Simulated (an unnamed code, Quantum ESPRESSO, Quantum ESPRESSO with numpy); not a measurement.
**KNaF2 (invented, alpha-NaFeO2 type): band edges in two programs**

Wanted: the same band-edge quantities of KNaF2 (invented, alpha-NaFeO2 type) from two programs at one cell.

Main program and level: Quantum ESPRESSO 7.5 and the unnamed code; DFT PBEsol, scalar-relativistic, plane waves, GBRV ultrasoft pseudopotentials, in the first sound run; inputs show where later runs differ.

Report form: the programs' logs are mostly left out.

### Step 1. Set-up

It takes space group R-3m (No. 166, trigonal). Conventional cell: a = 3.502 Å, b = 3.502 Å, c = 17.404 Å, α = 90.00°, β = 90.00°, γ = 120.00°. Nearest to Na lie 6 F at 2.39 Å. K has 6 F at 2.59 Å nearest. Nearest to F lie 3 Na at 2.39 Å and 3 K at 2.59 Å. Farther neighbours and most contacts between anions are not listed.

### Step 2. Ground state, Quantum ESPRESSO

The self-consistent density of the unstrained cell, on which its band runs build.

scf.in reads:

```
 &control
    calculation='scf',
    prefix='x',
    outdir='./tmp',
    pseudo_dir='./pseudo',
    tprnfor=.true.,
    tstress=.true.,
 /
 &system
    ibrav=0,
    nat=4,
    ntyp=3,
    ecutwfc=45.0,
    ecutrho=270.0,
    occupations='fixed',
    nbnd=18,
 /
 &electrons
    conv_thr=1.0d-12,
    mixing_beta=0.7,
    electron_maxstep=100,
 /
ATOMIC_SPECIES
 Na     22.9898  Na.upf
 K      39.0983  K.upf
 F      18.9984  F.upf
CELL_PARAMETERS angstrom
     1.750965022    1.010920127    5.801331318
    -1.750965022    1.010920127    5.801331318
     0.000000000   -2.021840254    5.801331318
ATOMIC_POSITIONS crystal
 Na     0.000000000   0.000000000   0.000000000
 K      0.500000000   0.500000000   0.500000000
 F      0.259784752   0.259784752   0.259784752
 F      0.740215248   0.740215248   0.740215248
K_POINTS automatic
 6 6 6 0 0 0
```

Command:

```sh
OMP_NUM_THREADS=1 mpirun -n 4 pw.x -nk 4 -in scf.in > scf.out
```

This step gave:

| Property | Result |
| --- | --- |
| free energy | -3395.7382 eV |
| energy per atom | -848.9346 eV |
| volume per atom | 15.40 Å³ |
| pressure | -0.07667 GPa |
| gap on the ground-state mesh | 6.066 eV |

At this level the gap is 6.07 eV on the k-mesh of the self-consistent run, which can miss the band edges.

### Step 3. Bands over the whole zone, Quantum ESPRESSO

A mesh of 12×12×12 points at fixed density shows where the extrema lie and feeds the interpolation.

nscf.in, as its differences from scf.in of step 2:

```diff
@@ -1,3 +1,4 @@
  &control
-    calculation='scf',
+  verbosity = 'high'
+    calculation='nscf',
     prefix='x',
@@ -5,6 +6,5 @@
     pseudo_dir='./pseudo',
-    tprnfor=.true.,
-    tstress=.true.,
  /
  &system
+  nbnd = 26
     ibrav=0,
@@ -15,5 +15,6 @@
     occupations='fixed',
-    nbnd=18,
  /
  &electrons
+  diago_full_acc = .true.
+  diago_thr_init = 1.0d-9
     conv_thr=1.0d-12,
@@ -36,2 +37,2 @@
 K_POINTS automatic
- 6 6 6 0 0 0
+ 12 12 12 0 0 0
```

Command:

```sh
OMP_NUM_THREADS=1 mpirun -n 4 pw.x -nk 4 -in nscf.in > nscf.out
```

Numbers from this step:

| Item | Value |
| --- | --- |
| gap on the band mesh | 6.066 eV |

### Step 4. Effective masses, Quantum ESPRESSO

Central differences along 13 directions give the curvature at each extremum. Two step lengths are used, which the caption names.

bands.in, as its differences from nscf.in of step 3:

```diff
@@ -2,3 +2,3 @@
   verbosity = 'high'
-    calculation='nscf',
+    calculation='bands',
     prefix='x',
@@ -36,3 +36,12 @@
  F      0.740215248   0.740215248   0.740215248
-K_POINTS automatic
- 12 12 12 0 0 0
+K_POINTS crystal
+ 159
+   0.000000000  0.000000000  0.000000000 1
+   0.002229398 -0.002229398  0.000000000 1
+   0.001287143  0.001287143 -0.002574287 1
+   0.007386484  0.007386484  0.007386484 1
+   0.002486570 -0.000666274 -0.001820296 1
+   0.000666274 -0.002486570  0.001820296 1
+   0.006799456  0.003646611  0.005223033 1
+  -0.003646611 -0.006799456 -0.005223033 1
+      [... 151 more points cut here ...]
```

Command:

```sh
OMP_NUM_THREADS=1 mpirun -n 4 pw.x -nk 4 -in bands.in > bands.out
```

Numbers from this step:

```yaml
gap: 6.066 eV
least_direct_gap_at_the_extrema: 6.066 eV
```

Principal masses from central differences at 0.008 and 0.03 1/Å; none where several bands meet, where no mass tensor could be fitted or where the gap at the point is too small for a parabola; 0.04 and 0.08 1/Å away from Γ, extrapolated to zero step, since the plane-wave count jumps with k. Band extrema:

| band | point | k1 | k2 | k3 | valleys in the zone | degeneracy | E - E_VBM (eV) | direct gap there (eV) | m1 (m_e) | m2 (m_e) | m3 (m_e) | DOS mass of one valley (m_e) | conductivity mass (m_e) | non-parabolicity (1/eV) |
| --- | --- | --- | --- | --- | --- | --- | --- | --- | --- | --- | --- | --- | --- | --- |
| conduction | Γ | 0 | 0 | 0 | 1 | 1 | 6.066 | 6.066 | 0.533 | 0.535 | 0.557 | 0.541 | 0.541 | - |
| valence | Γ | 0 | 0 | 0 | 1 | 1 | 0 | 6.066 | 1.26 | 4.84 | 4.84 | 3.09 | 2.49 | - |
| valence | (0.24,0.36,0.62) | 0.2424 | 0.358 | -0.3848 | 12 | 1 | -0.1018 | 9.089 | 2.19 | 9.06 | 15.1 | 6.69 | 4.73 | - |

Cartesian directions of the cell. Directional masses, by row:

| band | point | branch from the edge | offset from the edge (eV) | m along 100 (m_e) | m along 010 (m_e) | m along 001 (m_e) | m along 110 (m_e) | m along 101 (m_e) | m along 011 (m_e) | m along 111 (m_e) |
| --- | --- | --- | --- | --- | --- | --- | --- | --- | --- | --- |
| conduction | Γ | 1 | 0 | 0.536 | 0.533 | 0.557 | 0.533 | 0.545 | 0.545 | 0.541 |
| valence | Γ | 1 | 0 | 4.75 | 4.75 | 1.24 | 4.75 | 2.02 | 2.01 | 2.51 |
| valence | Γ | 2 | 0.0512 | 9.74 | 9.78 | 5.65 | 9.76 | 7.26 | 6 | 9.21 |
| valence | Γ | 3 | 0.0512 | 1.24 | 1.24 | 5.65 | 1.24 | 1.99 | 2.11 | 1.6 |
| valence | (0.24,0.36,0.62) | 1 | 0 | 5.18 | 9.29 | 3 | 6.63 | 2.26 | 4.11 | 2.88 |
| valence | (0.24,0.36,0.62) | 2 | 0.1004 | - | 7.44 | 13.2 | - | 8.37 | 6.35 | 10.9 |

The refined gap is 6.066 eV, within a few meV of the value on the ground-state mesh.

### Step 5. Transport from the interpolated bands, Quantum ESPRESSO

The bands are interpolated by star functions and summed on a fine mesh. With rigid bands and one relaxation time τ, the Seebeck coefficient is free of τ and the conductivities scale with it.

This step: DFT PBEsol, scalar-relativistic, plane waves, GBRV ultrasoft pseudopotentials (Quantum ESPRESSO with numpy post-processing).

This step gave:

- hole density-of-states mass at 300 K: 7.58 m_e, all valleys
- electron density-of-states mass at 300 K: 0.543 m_e, all valleys; rough where light
- gap used: 6.066 eV

Mean of the diagonal. The Seebeck coefficient by n-type doping:

| n-type doping (cm^-3) | 300 K (μV/K) | 600 K (μV/K) | 900 K (μV/K) |
| --- | --- | --- | --- |
| 1.0e17 | -611 | -702 | -756 |
| 1.0e18 | -413 | -504 | -558 |
| 3.0e18 | -320 | -410 | -464 |
| 1.0e19 | -222 | -308 | -361 |
| 3.0e19 | -141 | -219 | -269 |
| 1.0e20 | -73.5 | -132 | -176 |
| 3.0e20 | -37.5 | -73.1 | -104 |
| 1.0e21 | -17.6 | -34.6 | -51.4 |

Mean of the diagonal. The Seebeck coefficient by p-type doping:

| p-type doping (cm^-3) | 300 K (μV/K) | 600 K (μV/K) | 900 K (μV/K) |
| --- | --- | --- | --- |
| 1.0e17 | 1028 | 1147 | 1185 |
| 1.0e18 | 829 | 949 | 986 |
| 3.0e18 | 735 | 854 | 892 |
| 1.0e19 | 631 | 750 | 788 |
| 3.0e19 | 537 | 656 | 693 |
| 1.0e20 | 436 | 552 | 590 |
| 3.0e20 | 349 | 458 | 495 |
| 1.0e21 | 263 | 356 | 391 |

Settings: bands on 12×12×12 points, 1087 star functions (5 a point), sums on 81×81×81; no shift of the gap.

### Step 6. Deformation potentials, Quantum ESPRESSO

Levels of different cells share no zero. Differences between bands need none; single edges are taken against the potential at the nuclei and a deep semicore band.

Numbers from this step:

```yaml
modulus_for_uniform_scaling_voigt: 39.2 GPa
conduction_volume_potential: -1.194 eV, from the deepest semicore band
valence_volume_potential: 3.566 eV, from the deepest semicore band
longitudinal_constants: 63.7, 63.7, 68.6 GPa, along x, y and z of the run's Cartesian frame, ions relaxed
bulk_modulus: 39 GPa
volume_deformation_potential_of_the_gap: -4.761 eV, dE_gap/dlnV
```

Central differences at +-0.01; hydro per unit volume strain; mean over a degenerate set; potential at the nuclei: smooth potential under a Gaussian of 0.2 Å, mean over atoms; neither reference gives absolute potentials; axial rows are left out, since a level close to the edge can cross it under strain. Deformation, by row:

| strain | band | point | kx (Å⁻¹) | ky (Å⁻¹) | kz (Å⁻¹) | dE/d(strain), from the electrostatic potential at the nuclei (eV) | the same from the deepest semicore band (eV) | lowest branch less the mean (eV) | highest branch less the mean (eV) |
| --- | --- | --- | --- | --- | --- | --- | --- | --- | --- |
| hydro | conduction | Γ | 0 | 0 | 0 | -3.385 | -1.194 | - | - |
| hydro | valence | Γ | 0 | 0 | 0 | 1.376 | 3.566 | - | - |

One per cent more volume, by uniform scaling, moves the gap of 6.07 eV by -48 meV.

### Step 7. Zone-centre phonons and dielectric response, Quantum ESPRESSO

The response to fields and displacements at Γ gives ε∞, the Born charges and the optical modes.

This step: DFT PBEsol, scalar-relativistic, plane waves, GBRV ultrasoft pseudopotentials (Quantum ESPRESSO 7.5).

ph.in reads:

```
phonons
 &inputph
    prefix='x',
    outdir='./tmp',
    fildyn='g.dyn',
    tr2_ph=1.0d-16,
    epsil=.true.,
 /
0.000000000 0.000000000 0.000000000
```

scf.in is that of step 2.

Command:

```sh
OMP_NUM_THREADS=1 mpirun -n 4 ph.x -nk 4 -in ph.in > ph.out
```

ε∞:

```
1.99 0.00 0.00
0.00 1.99 0.00
0.00 0.00 1.99
```

Born charge (rows field, columns displacement), before the sum rule (e), principal values of the symmetric part by kind of site:

| atom | atoms with these values | low | middle | high | mean |
| --- | --- | --- | --- | --- | --- |
| Na1 | 1 | 1.05 | 1.05 | 1.09 | 1.06 |
| K2 | 1 | 1.11 | 1.11 | 1.13 | 1.12 |
| F3 | 2 | -1.11 | -1.08 | -1.08 | -1.09 |

In full for F3:

```
-1.08  0.00  0.00
 0.00 -1.08  0.00
 0.00  0.00 -1.11
```

Normalised displacements of the dynamical-matrix file; no sum rule. The modes at Γ (shares of kinetic energy by element, %) (negative means imaginary):

| mode | frequency (cm⁻¹) | symmetry | Na % | K % | F % |
| --- | --- | --- | --- | --- | --- |
| 1 | -7.0 | A_2u L_2' I | 23 | 39 | 38 |
| 2 | -6.0 | E_u L_3' I | 23 | 39 | 38 |
| 3 | -6.0 | E_u L_3' I | 23 | 39 | 38 |
| 4 | 134.0 | E_u L_3' I | 56 | 44 | 1 |
| 5 | 134.0 | E_u L_3' I | 56 | 44 | 1 |
| 6 | 177.2 | E_g L_3 R | 0 | 0 | 100 |
| 7 | 177.2 | E_g L_3 R | 0 | 0 | 100 |
| 8 | 199.2 | E_u L_3' I | 21 | 18 | 61 |
| 9 | 199.2 | E_u L_3' I | 21 | 18 | 61 |
| 10 | 207.4 | A_2u L_2' I | 12 | 26 | 62 |
| 11 | 245.3 | A_2u L_2' I | 65 | 35 | 0 |
| 12 | 282.0 | A_1g L_1 R | 0 | 0 | 100 |

Displacements in mode 5 (134.0 cm⁻¹), the largest set to 1:
```
Na1  1.00  0.00  0.00
K2  -0.68  0.00  0.00
F3   0.09  0.00  0.00
F4   0.09  0.00  0.00
```

Displacements in mode 7 (177.2 cm⁻¹), the largest set to 1:
```
Na1  0.00  0.00  0.00
K2   0.00  0.00  0.00
F3   1.00  0.00  0.00
F4  -1.00  0.00  0.00
```

The principal values of the ε∞ are 1.99, 1.99 and 1.99. Mean Born charge (rows field, columns displacement), before the sum rule: Na1 1.06, K2 1.12, F3 -1.09 e.

### Step 8. Modes, infrared intensities and the static constant, Quantum ESPRESSO

The dynamical matrix is diagonalised with the sum rule, and the modes' dipoles give the ionic part of the static constant.

dynmat.in reads:

```
 &input
    fildyn='g.dyn',
    asr='simple',
    fileig='dynmat.eig',
    lperm=.true.,
 /
```

Command:

```sh
dynmat.x -in dynmat.in > dynmat.out
```

Unit eigenvectors of the mass-weighted matrix after the sum rule; no LO-TO term. Modes at Γ, with each element's share of the kinetic energy:

| mode | frequency (cm⁻¹) | symmetry | Na % | K % | F % |
| --- | --- | --- | --- | --- | --- |
| 1 | 0.0 | A_2u L_2' I | 23 | 39 | 38 |
| 2 | 0.0 | E_u L_3' I | 23 | 39 | 38 |
| 3 | 0.0 | E_u L_3' I | 23 | 39 | 38 |
| 4 | 134.3 | E_u L_3' I | 56 | 43 | 1 |
| 5 | 134.3 | E_u L_3' I | 56 | 43 | 1 |
| 6 | 177.4 | E_g L_3 R | 0 | 0 | 100 |
| 7 | 177.4 | E_g L_3 R | 0 | 0 | 100 |
| 8 | 199.4 | E_u L_3' I | 21 | 18 | 61 |
| 9 | 199.4 | E_u L_3' I | 21 | 18 | 61 |
| 10 | 207.4 | A_2u L_2' I | 12 | 27 | 62 |
| 11 | 245.6 | A_2u L_2' I | 66 | 34 | 0 |
| 12 | 282.0 | A_1g L_1 R | 0 | 0 | 100 |

Each mode apart, no LO-TO term. Lines of the infrared spectrum (strongest = 100):

| position (cm⁻¹) | lines merged | label | IR intensity, relative |
| --- | --- | --- | --- |
| 134 | 2 | E_u L_3' I | 0.1 |
| 177 | 2 | E_g L_3 R | 0.0 |
| 199 | 2 | E_u L_3' I | 100 |
| 207 | 1 | A_2u L_2' I | 51 |
| 246 | 1 | A_2u L_2' I | 2.0 |
| 282 | 1 | A_1g L_1 R | 0.0 |

ε₀ (ions relaxed, fixed cell):

```
6.06 0.00 0.00
0.00 6.06 0.00
0.00 0.00 5.92
```

The highest mode in this list at Γ, 282.0 cm⁻¹, is mostly motion of F (100 % of the kinetic energy). The infrared spectrum is led by the line at 199 cm⁻¹ (E_u L_3' I), followed by 207 (A_2u L_2' I).

### Step 9. Bands over the whole zone, the unnamed code

This step: DFT PBEsol, scalar-relativistic, plane waves, PAW; PAW set soft_1 (unnamed code).

input.yaml reads:

```yaml
crystal:
  lattice:
    - [1.7509650222, 1.0109201269, 5.801331318]
    - [-1.7509650222, 1.0109201269, 5.801331318]
    - [0.0, -2.0218402538, 5.801331318]
  atoms:
    - { symbol: Na, position: [0.0, 0.0, 0.0] }
    - { symbol: K, position: [0.5, 0.5, 0.5] }
    - { symbol: F, position: [0.2599864597, 0.2599864597, 0.2599864597] }
    - { symbol: F, position: [0.7400135403, 0.7400135403, 0.7400135403] }
kpoints:
  mp_grid: { grid: [9, 9, 9] }
  band_path:
    path:
      - [[0.0, 0.0, 0.0], [0.5, 0.5, 0.5], [0.81308976, 0.18691024, 0.5]]
      - [[0.5, -0.18691024, 0.18691024], [0.5, 0.0, 0.0], [0.0, 0.0, 0.0], [0.34345512, -0.34345512, 0.0]]
      - [[0.65654488, 0.0, 0.34345512], [0.5, 0.0, 0.5], [0.0, 0.0, 0.0]]
    npoints: 8
hamiltonian:
  xc: pbesol
  pseudopotentials: { kind: paw, paw: { folder: soft_1 }, xc_functional: pbe }
scf:
  occupations: { method: gaussian, width: 0.01 }
  n_extra_bands: 10
output:
  eigenvalues: true
  boltztrap: { nscf_kmesh: [12, 12, 12] }
checkpoint:
  read: start.run
  write: ck
  compress: false
  write_wavefunctions: false
  write_every: 100000
```

Command:

```sh
dft run input.yaml --threads 4 --pin off --max-ram 9216MiB --backend cpu --events-out ev --progress --plain --runs-dir out
```

Wall time 3.2 s (4 threads); peak memory 0.48 GiB.

This step gave:

```
free energy                         : -4597.9071 eV
energy per atom                     : -1149.4768 eV
volume per atom                     : 15.40 Å³/atom
gap on the ground-state mesh        : 6.075 eV
direct gap on the ground-state mesh : 6.075 eV
```

Electronic bands along the path, in eV, zero at the Fermi level of the run; v1 is the highest filled band, c1 the lowest empty one:

| point | v4 | v3 | v2 | v1 | c1 | c2 | c3 |
| --- | --- | --- | --- | --- | --- | --- | --- |
| Γ | -3.40 | -3.09 | -3.09 | -3.04 | 3.04 | 6.22 | 7.42 |
| halfway | -3.36 | -3.24 | -3.14 | -3.14 | 3.51 | 5.83 | 7.02 |
| T | -3.25 | -3.25 | -3.24 | -3.24 | 4.52 | 4.80 | 6.78 |
| halfway | -3.42 | -3.36 | -3.20 | -3.15 | 5.73 | 5.89 | 7.03 |
| H2 | -3.70 | -3.60 | -3.27 | -3.22 | 6.64 | 7.03 | 8.08 |
| jump to H0 | -3.70 | -3.60 | -3.27 | -3.22 | 6.64 | 7.03 | 8.08 |
| halfway | -3.52 | -3.48 | -3.38 | -3.21 | 6.13 | 7.39 | 7.46 |
| L | -3.60 | -3.52 | -3.19 | -3.17 | 5.56 | 7.09 | 7.80 |
| halfway | -3.50 | -3.45 | -3.19 | -3.15 | 4.63 | 6.25 | 7.39 |
| Γ | -3.40 | -3.09 | -3.09 | -3.04 | 3.04 | 6.22 | 7.42 |
| halfway | -3.52 | -3.43 | -3.31 | -3.22 | 5.13 | 6.53 | 7.09 |
| S0 | -3.70 | -3.56 | -3.32 | -3.21 | 6.69 | 7.00 | 7.97 |
| jump to S2 | -3.70 | -3.56 | -3.32 | -3.21 | 6.69 | 7.00 | 7.97 |
| halfway | -3.60 | -3.52 | -3.31 | -3.18 | 5.85 | 7.57 | 7.94 |
| F | -3.44 | -3.39 | -3.33 | -3.25 | 5.45 | 7.67 | 7.83 |
| halfway | -3.44 | -3.40 | -3.23 | -3.21 | 4.76 | 6.47 | 6.98 |
| Γ | -3.40 | -3.09 | -3.09 | -3.04 | 3.04 | 6.22 | 7.42 |

On this path the gap is direct, 6.08 eV, with the valence top at Γ and the conduction bottom at Γ.

### Step 10. Effective masses, the unnamed code

input.yaml, the sections that differ from step 9:

```yaml
kpoints:
  mp_grid: { grid: [9, 9, 9] }
output:
  eigenvalues: true
  eigenstates:
    kpoints:
      - [0.0, 0.0, 0.0]
      - [0.002229398, -0.002229398, 0.0]
      - [0.001287143, 0.001287143, -0.002574287]
      - [0.007386484, 0.007386484, 0.007386484]
      - [0.00248657, -0.000666274, -0.001820296]
      - [0.000666274, -0.00248657, 0.001820296]
      - [0.006799456, 0.003646611, 0.005223033]
      - [-0.003646611, -0.006799456, -0.005223033]
      [... 151 more points cut here ...]
# crystal, hamiltonian, scf, checkpoint: as in step 9
```

Run time: 2.7 s. Hardware: 4 threads; peak memory 0.48 GiB; 9.6 s of CPU time.

Numbers from this step:

```
gap                             : 6.075 eV
least direct gap at the extrema : 6.075 eV
```

Principal masses from central differences at 0.008 and 0.03 1/Å; none where several bands meet, where no mass tensor could be fitted or where the gap at the point is too small for a parabola. Band extrema:

| band | point | k1 | k2 | k3 | valleys in the zone | degeneracy | E - E_VBM (eV) | direct gap there (eV) | m1 (m_e) | m2 (m_e) | m3 (m_e) | DOS mass of one valley (m_e) | conductivity mass (m_e) | non-parabolicity (1/eV) |
| --- | --- | --- | --- | --- | --- | --- | --- | --- | --- | --- | --- | --- | --- | --- |
| conduction | Γ | 0 | 0 | 0 | 1 | 1 | 6.075 | 6.075 | 0.534 | 0.534 | 0.559 | 0.542 | 0.542 | - |
| valence | Γ | 0 | 0 | 0 | 1 | 1 | 0 | 6.075 | 1.27 | 4.84 | 4.84 | 3.1 | 2.49 | - |
| valence | (0.24,0.36,0.62) | 0.2421 | 0.3584 | -0.3844 | 12 | 1 | -0.1005 | 9.085 | 2.22 | 8.78 | 14.7 | 6.58 | 4.74 | - |

Cartesian directions of the cell. Directional masses, by row:

| band | point | branch from the edge | offset from the edge (eV) | m along 100 (m_e) | m along 010 (m_e) | m along 001 (m_e) | m along 110 (m_e) | m along 101 (m_e) | m along 011 (m_e) | m along 111 (m_e) |
| --- | --- | --- | --- | --- | --- | --- | --- | --- | --- | --- |
| conduction | Γ | 1 | 0 | 0.534 | 0.534 | 0.559 | 0.534 | 0.546 | 0.546 | 0.542 |
| valence | Γ | 1 | 0 | 4.76 | 4.76 | 1.25 | 4.76 | 2.02 | 2.02 | 2.52 |
| valence | Γ | 2 | 0.0527 | 9.9 | 9.98 | 5.71 | 9.91 | 7.35 | 6.1 | 9.32 |
| valence | Γ | 3 | 0.0527 | 1.25 | 1.25 | 5.71 | 1.25 | 2 | 2.12 | 1.61 |
| valence | (0.24,0.36,0.62) | 1 | 0 | 5.23 | 8.82 | 3.01 | 6.5 | 2.28 | 4.16 | 2.93 |
| valence | (0.24,0.36,0.62) | 2 | 0.1016 | - | 7.34 | 12.6 | - | 8.39 | 6.24 | 10.6 |

The refined gap is 6.075 eV, within a few meV of the value on the ground-state mesh.

(Part 1 of 2 ends here.)

[Launcher and loader lines and one remark on files are left out of these logs.]

[Logs are printed without paths, hosts, clocks, repeated set-up lines and the standing remarks that a program may print on its own settings, such as how far it seeks lower states.]

[Hosts, paths, dates, database ids (printed as entryN), source tags and the programs' standing remarks are cut or masked in the printed files.]
